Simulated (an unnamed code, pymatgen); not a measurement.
# What cell gives these lines?

The list is the powder pattern of one crystalline phase, taken with neutrons of λ = 1.909 Å. It contains Pb, Sr and Cu. Its calculated density is 8.83 g/cm³.

Simulated with pymatgen: kinematic powder neutron diffraction, constant wavelength, bound coherent scattering lengths of natural elements, Lorentz factor 1/(sin² θ cos θ), nuclear scattering alone; isotropic B of 0.77 Å² (Pb), 0.83 Å² (Sr) and 0.77 Å² (Cu). Listed are lines of intensity 1 or more between 5° and 120°.

```
 2θ (°)   d (Å)      I
 19.470  5.6447   19.4
 26.006  4.2422   12.1
 34.300  3.2369   12.5
 38.337  2.9070   93.8
 39.744  2.8080   72.4
 49.293  2.2889  100.0
 53.320  2.1273   73.2
 53.487  2.1211   11.3
 56.246  2.0250   24.0
 56.569  2.0144    5.6
 64.115  1.7983   74.2
 64.948  1.7777    1.2
 71.856  1.6267   50.9
 72.279  1.6185   52.2
 75.689  1.5558    6.4
 77.730  1.5211    6.0
 78.005  1.5166   28.3
 78.280  1.5122    1.7
 82.503  1.4476    5.5
 84.908  1.4141   24.4
 85.123  1.4112   18.9
 85.797  1.4022   39.9
 95.100  1.2936    3.1
 95.640  1.2881   61.8
 97.776  1.2669    9.2
 98.047  1.2643   10.8
 98.319  1.2617    2.6
105.014  1.2030   39.8
105.236  1.2012   61.8
112.595  1.1473   63.6
113.032  1.1444   32.9
115.446  1.1289    3.3
116.643  1.1216    4.4
118.889  1.1084    4.2
119.196  1.1067   19.9
119.505  1.1049    2.4
```

Q: What are the crystal system, the lattice parameters and the possible space groups?

A cell with tetragonal axes accounts for every line: 1/d² = (h² + k²)/a² + l²/c². Least squares over the listed lines gives 1/a² = 0.047720 and 1/c² = 0.007846 Å⁻².

```
2θ (°)  1/d² obs  hkl  1/d² calc
19.470   0.03138  002    0.03138
26.006   0.05557  101    0.05557
34.300   0.09544  110    0.09544
38.337   0.11834  103    0.11833
39.744   0.12682  112    0.12682
49.293   0.19088  200    0.19088
53.320   0.22098  114    0.22098
53.487   0.22226  202    0.22226
56.246   0.24387  105    0.24387
56.569   0.24645  211    0.24645
64.115   0.30922  213    0.30922
64.948   0.31642  204    0.31642
71.856   0.37790  116    0.37790
72.279   0.38176  220    0.38176
```

(The table shows the first 14 lines; the rest index alike.) Cell: a = 4.5777 Å, c = 11.2895 Å; volume 236.6 Å³.

All indices obey h+k+l=2n, so the lattice is body-centred (I). The space group sets no further condition on zones or rows. Absences alone leave I4, I-4, I4/m, I422, I4mm, I-4m2, I-42m and I4/mmm; intensities must choose among them.

The cell's mass is ρV/1.6605 = 1258 u, which 2 × SrCu2Pb2 (629.11 u each) matches.

The pattern was computed from this structure, SrCu2Pb2, I4/mmm (no. 139):

| site | atom | x | y | z |
| --- | --- | --- | --- | --- |
| 4e | Pb | 1/2 | 1/2 | 0.1340 |
| 2a | Sr | 0 | 0 | 0 |
| 4d | Cu | 1/2 | 0 | 1/4 |

The structure is made up (other elements in a known structure type) and was relaxed with DFT (PBEsol) in that symmetry; it need not be stable.

What the underlying runs cost (SrCu2Pb2), all on 4 threads of Arm Neoverse V2, shared host:

| program | run | level | atoms | k-mesh | cutoff | wall time |
| --- | --- | --- | --- | --- | --- | --- |
| pymatgen | neutron powder pattern | – | – | – | – | 1.3 s |
| unnamed code | cell relaxation | PBEsol, spin-polarised | 5 | 8×8×8 | 420 eV | 51 s |

[Logs are printed without paths, hosts, clocks, repeated set-up lines and the standing remarks that a program may print on its own settings, such as how far it seeks lower states.]

[A formula made up here can match a known compound.]
